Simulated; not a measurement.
# Calculated records

### LiCu2: relaxing a made-up structure

It takes space group P6/mmm (No. 191, hexagonal). Conventional cell: a = 4.243 Å, b = 4.243 Å, c = 2.455 Å, α = 90.00°, β = 90.00°, γ = 120.00°. Nearest to Cu lie 5 Cu at 2.45 Å and 6 Li at 2.74 Å. Li has 2 Li at 2.45 Å and 12 Cu at 2.74 Å nearest. Farther neighbours are not listed.

```xyz
3
Lattice="4.2431 0.0000 0.0000 -2.1215 3.6746 0.0000 0.0000 0.0000 2.4546" Properties=species:S:1:pos:R:3 pbc="T T T"
Cu    2.1215    1.2249    1.2273
Cu    0.0000    2.4497    1.2273
Li    0.0000    0.0000    0.0000
```

```yaml
method: DFT, PBE, plane-wave PAW, files of the set soft_1, scalar-relativistic, ferromagnetic start, cell and ions relaxed at zero pressure; PAW set soft_1
program: unnamed code
settings: cutoff 420 eV, 4×4×6 k-mesh, Fermi-Dirac occupations, smearing width 0.05 eV, collinear spin, PAW set soft 1, starting moments 0.6 0.6 0 μB
cost: 1 run, 66 s in all on 4 threads of Intel Xeon 6975P-C (Granite Rapids), shared host (the runs of this entry)
notes: The program’s warnings: seeded moment not kept.
space_group_relaxed: P6/mmm
conventional_cell: a = 4.243, b = 4.243, c = 2.455 Å; α = 90.0°, β = 90.0°, γ = 120.0°
volume_per_atom: 12.76 Å³ (guess 81.96)
total_moment: 0.00 μB in the cell of 3 atoms
```

LiCu2 relaxes to P6/mmm with a = 4.243, b = 4.243 and c = 2.455 Å. The guessed volume was 543 % too large.

[Logs are printed without paths, hosts, clocks, repeated set-up lines and the standing remarks that a program may print on its own settings, such as how far it seeks lower states.]

[Hosts, paths, dates, database ids (printed as entryN), source tags and the programs' standing remarks are cut or masked in the printed files.]
